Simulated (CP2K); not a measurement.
# NEXAFS of trimethylphosphine oxide from linear-response TDDFT, part 2 of 2

Wanted: line positions and strengths at the C K edge of trimethylphosphine oxide.

CP2K 2026.2; core excitations of trimethylphosphine oxide by linear-response TDDFT with core-valence separation.

So far. Step 4 (GW2X correction, C K edge): Against PBEh(45%) in aug-cc-pVDZ, the leading line moves by +6.05 eV, to 290.56 eV. Step 5 (Another functional, C K edge): For C1 the rule picks another line of the list in the two runs, so no shift is given.

### 6. Another basis, C K edge

Level of this step: core excitations by linear-response TDDFT with core-valence separation, all-electron GAPW, PBEh(45%) (CP2K).

Changed: basis from aug-cc-pVDZ to 6-311G**.

Input file run.inp:

```
&GLOBAL
  PROJECT mol
  RUN_TYPE ENERGY
  PRINT_LEVEL LOW
  PREFERRED_DIAG_LIBRARY SCALAPACK
&END GLOBAL
&FORCE_EVAL
  &DFT
    BASIS_SET_FILE_NAME EMSL_BASIS_SETS
    POTENTIAL_FILE_NAME POTENTIAL
    AUTO_BASIS RI_XAS MEDIUM
    CHARGE 0
    &MGRID
      CUTOFF 300
      REL_CUTOFF 50
      NGRIDS 5
    &END MGRID
    &QS
      METHOD GAPW
    &END QS
    &POISSON
      PERIODIC NONE
      PSOLVER WAVELET
    &END POISSON
    &SCF
      SCF_GUESS ATOMIC
      EPS_SCF 1.0E-07
      MAX_SCF 60
    &END SCF
    &XC
      &XC_FUNCTIONAL
        &HYB_GGA_XC_PBEH
          _BETA 0.45
        &END HYB_GGA_XC_PBEH
      &END XC_FUNCTIONAL
      &HF
        FRACTION 0.45
        &MEMORY
          MAX_MEMORY 6000
        &END MEMORY
      &END HF
    &END XC
    &XAS_TDP
      &DONOR_STATES
        DEFINE_EXCITED BY_INDEX
        ATOM_LIST 1
        STATE_TYPES 1s
        N_SEARCH 9
        LOCALIZE
      &END DONOR_STATES
      TAMM_DANCOFF T
      N_EXCITED 30
      GRID C 150 200
      &KERNEL
        RI_REGION 3
        &XC_FUNCTIONAL
          &HYB_GGA_XC_PBEH
            _BETA 0.45
          &END HYB_GGA_XC_PBEH
        &END XC_FUNCTIONAL
        &EXACT_EXCHANGE
          FRACTION 0.45
        &END EXACT_EXCHANGE
      &END KERNEL
    &END XAS_TDP
    &LOCALIZE
    &END LOCALIZE
  &END DFT
  &SUBSYS
    &CELL
      ABC 13 13 13
      PERIODIC NONE
    &END CELL
    &TOPOLOGY
      &CENTER_COORDINATES
      &END CENTER_COORDINATES
    &END TOPOLOGY
    &COORD
      C     1.617013    0.089360   -0.382226
      P     0.096649   -0.192892    0.573372
      C    -0.869452   -1.351267   -0.441980
      C    -0.809899    1.381705    0.476064
      O     0.338020   -0.667679    1.965857
      H     1.407248    0.444372   -1.400545
      H     2.235593    0.830548    0.140359
      H     2.178222   -0.852659   -0.436829
      H    -1.839062   -1.529465    0.040684
      H    -1.033975   -0.970614   -1.459275
      H    -0.329320   -2.305484   -0.496701
      H    -0.969330    1.704273   -0.561953
      H    -0.239669    2.153280    1.010208
      H    -1.782037    1.266522    0.972964
    &END COORD
    &KIND C
      BASIS_SET 6-311G**
      POTENTIAL ALL
    &END KIND
    &KIND P
      BASIS_SET 6-311G**
      POTENTIAL ALL
    &END KIND
    &KIND O
      BASIS_SET 6-311G**
      POTENTIAL ALL
    &END KIND
    &KIND H
      BASIS_SET 6-311G**
      POTENTIAL ALL
    &END KIND
  &END SUBSYS
&END FORCE_EVAL
```

Started as:

```console
$ OMP_NUM_THREADS=2 cp2k.psmp -i run.inp -o run.out
```

Numbers of over 12 decimals in the logs are rounded to 6 here.

Log:

```text
 [... SCF ...]
 Total energy:                                              -536.103220
 [...]
  # Start of calculations for donor state of type 1s for atom   1 of kind C
    The following localized MO(s) have been associated with the donor state(s)
    based on the overlap with the components of a minimal STO basis:
                                             Spin   MO index     overlap(sum)
                                                1          5          0.99975
    The next best overlap for spin 1 is 0.00000 for MO with index    1
    Mulliken population analysis retricted to the associated MO(s) yields:
                                                  Spin  MO index     charge
                                                     1         5      1.000
    Calculations done:
    First singlet XAS excitation energy (eV):                284.061906
  !===========================================================================!
  !     End of TDDFPT driven X-rays absorption spectroscopy calculations      !
  !===========================================================================!
 ENERGY| Total FORCE_EVAL ( QS ) energy [hartree]           -536.103220
```

It took 51 s on 2 threads of Intel Xeon 6975P-C (Granite Rapids), shared host; peak memory 1.5 GiB.

For C1 the rule picks another line of the list in the two runs, so no shift is given.

```tsv
atom	energy (eV)	states	strength, one atom
C1 (bonded to P and 3 H), 3 alike	284.06	1	0.0123
	284.63	1	0.0251
	284.83	1	0.0326
	285.53	1	0.0318
```

### 7. Full TDDFT, C K edge

Changed: the Tamm–Dancoff approximation dropped. The orbitals of the earlier run with this functional and basis are copied in, so most of the SCF is skipped.

Input file run.inp:

```
&GLOBAL
  PROJECT mol
  RUN_TYPE ENERGY
  PRINT_LEVEL LOW
  PREFERRED_DIAG_LIBRARY SCALAPACK
&END GLOBAL
&FORCE_EVAL
  &DFT
    BASIS_SET_FILE_NAME EMSL_BASIS_SETS
    POTENTIAL_FILE_NAME POTENTIAL
    AUTO_BASIS RI_XAS MEDIUM
    CHARGE 0
    &MGRID
      CUTOFF 300
      REL_CUTOFF 50
      NGRIDS 5
    &END MGRID
    &QS
      METHOD GAPW
    &END QS
    &POISSON
      PERIODIC NONE
      PSOLVER WAVELET
    &END POISSON
    &SCF
      SCF_GUESS RESTART
      EPS_SCF 1.0E-07
      MAX_SCF 60
    &END SCF
    &XC
      &XC_FUNCTIONAL
        &HYB_GGA_XC_PBEH
          _BETA 0.45
        &END HYB_GGA_XC_PBEH
      &END XC_FUNCTIONAL
      &HF
        FRACTION 0.45
        &MEMORY
          MAX_MEMORY 6000
        &END MEMORY
      &END HF
    &END XC
    &XAS_TDP
      &DONOR_STATES
        DEFINE_EXCITED BY_INDEX
        ATOM_LIST 1
        STATE_TYPES 1s
        N_SEARCH 9
        LOCALIZE
      &END DONOR_STATES
      TAMM_DANCOFF F
      N_EXCITED 30
      GRID C 150 200
      &KERNEL
        RI_REGION 3
        &XC_FUNCTIONAL
          &HYB_GGA_XC_PBEH
            _BETA 0.45
          &END HYB_GGA_XC_PBEH
        &END XC_FUNCTIONAL
        &EXACT_EXCHANGE
          FRACTION 0.45
        &END EXACT_EXCHANGE
      &END KERNEL
    &END XAS_TDP
    &LOCALIZE
    &END LOCALIZE
  &END DFT
  &SUBSYS
    &CELL
      ABC 13 13 13
      PERIODIC NONE
    &END CELL
    &TOPOLOGY
      &CENTER_COORDINATES
      &END CENTER_COORDINATES
    &END TOPOLOGY
    &COORD
      C     1.617013    0.089360   -0.382226
      P     0.096649   -0.192892    0.573372
      C    -0.869452   -1.351267   -0.441980
      C    -0.809899    1.381705    0.476064
      O     0.338020   -0.667679    1.965857
      H     1.407248    0.444372   -1.400545
      H     2.235593    0.830548    0.140359
      H     2.178222   -0.852659   -0.436829
      H    -1.839062   -1.529465    0.040684
      H    -1.033975   -0.970614   -1.459275
      H    -0.329320   -2.305484   -0.496701
      H    -0.969330    1.704273   -0.561953
      H    -0.239669    2.153280    1.010208
      H    -1.782037    1.266522    0.972964
    &END COORD
    &KIND C
      BASIS_SET aug-cc-pVDZ
      POTENTIAL ALL
    &END KIND
    &KIND P
      BASIS_SET aug-cc-pVDZ
      POTENTIAL ALL
    &END KIND
    &KIND O
      BASIS_SET aug-cc-pVDZ
      POTENTIAL ALL
    &END KIND
    &KIND H
      BASIS_SET aug-cc-pVDZ
      POTENTIAL ALL
    &END KIND
  &END SUBSYS
&END FORCE_EVAL
```

Log:

```text
 [... SCF ...]
 Total energy:                                              -536.062889
 [...]
  # Start of calculations for donor state of type 1s for atom   1 of kind C
    The following localized MO(s) have been associated with the donor state(s)
    based on the overlap with the components of a minimal STO basis:
                                             Spin   MO index     overlap(sum)
                                                1          5          0.99208
    The next best overlap for spin 1 is 0.00000 for MO with index    1
    Mulliken population analysis retricted to the associated MO(s) yields:
                                                  Spin  MO index     charge
                                                     1         5      0.992
    Calculations done:
    First singlet XAS excitation energy (eV):                283.763920
  !===========================================================================!
  !     End of TDDFPT driven X-rays absorption spectroscopy calculations      !
  !===========================================================================!
 ENERGY| Total FORCE_EVAL ( QS ) energy [hartree]           -536.062889
```

It took 27 s on 2 threads; peak memory 2.1 GiB; 46 s of CPU time.

Against PBEh(45%) in aug-cc-pVDZ, the leading lines stay where they were.

### 8. The C K edge level by level

```tsv
level	exact exchange (%)	C1 (eV)
PBE0	25	277.23
PBEh(45%)	45	284.51*
PBEh(45%) + GW2X	45	290.56*
```

Leading lines; a star marks one with a weaker line over the strength cut below it.

### 9. What came out

```
C 1s ionisation energy, PBEh(45%) + GW2X  : C1 292.12 eV
C K edge, leading lines, PBEh(45%) + GW2X : C1 290.56 eV
```

In words: Lines are vertical, at one geometry, with no vibrational structure. GW2X ionisation energies and lines can be off by 1 to 2 eV either way, and a good line position may hide errors that cancel. These values hold no scalar relativity, about 0.1 eV for C 1s. Rydberg lines, and the discretised continuum above threshold, depend on the basis and the box.

[Banner, clock and machine lines of the logs are left out without a mark of their own.]

[Logs are printed without paths, hosts, clocks, repeated set-up lines and the standing remarks that a program may print on its own settings, such as how far it seeks lower states.]

[Hosts, paths, dates, database ids (printed as entryN), source tags and the programs' standing remarks are cut or masked in the printed files.]
